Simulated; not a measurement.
```cif
data_zrsi2tese
_symmetry_space_group_name_H-M 'P 1'
_symmetry_Int_Tables_number 1
_cell_length_a 3.8245
_cell_length_b 3.8245
_cell_length_c 44.1439
_cell_angle_alpha 90.000
_cell_angle_beta 90.000
_cell_angle_gamma 120.000
_cell_volume 559.18
loop_
_atom_site_label
_atom_site_type_symbol
_atom_site_fract_x
_atom_site_fract_y
_atom_site_fract_z
_atom_site_occupancy
Te1 Te 0.66667 0.33333 0.42022 1
Zr2 Zr 0.00000 0.00000 0.46293 1
Se3 Se 0.33333 0.66667 0.49762 1
Si4 Si 0.33333 0.66667 0.56677 1
Si5 Si 0.00000 0.00000 0.57978 1
_calc_subject 'The stack of 1T-ZrSeTe under silicene, shifted by two thirds of the diagonal between two gates'
_calc_method 'plane-wave DFT, PBE-D3(BJ), built-in PAW (and 1 further level or step)'
_calc_program 'unnamed code'
_calc_settings_of_one_run 'cutoff 420 eV, 42×42×1 k-mesh, Fermi-Dirac occupations, smearing width 0.02585 eV, 2 layers, gates two, opposite, displacement field 0, PAW set soft 2, distance from the layer to a gate 4.5 Å'
_calc_cost '9 runs, 24 min in all on 4 threads of Intel Xeon Platinum 8259CL at 2.50GHz (Skylake/Cascade Lake), shared host (the runs of this entry)'
_calc_notes 'The program’s warnings: xc potential rough in thin density. The main runs have no spin polarisation; a magnetic state could lie lower and would change these results. Spin-orbit coupling is left out, which matters for the bands of elements this heavy.'
_calc_gap_with_uncharged_gates 'none'
_calc_electrostatic_distance_between_the_gates '6.57 Å'
_calc_geometric_distance_between_the_gates '16.0 Å'
_calc_gap_at_5p43_v_nm 'none'
```

[Logs are printed without paths, hosts, clocks, repeated set-up lines and the standing remarks that a program may print on its own settings, such as how far it seeks lower states.]

[Hosts, paths, dates, database ids (printed as entryN), source tags and the programs' standing remarks are cut or masked in the printed files.]

[Maps of the electrostatic potential energy from the program leave out the sawtooth potential of an applied field or a dipole correction, so their vacuum need not be flat; planar profiles and work functions include it.]
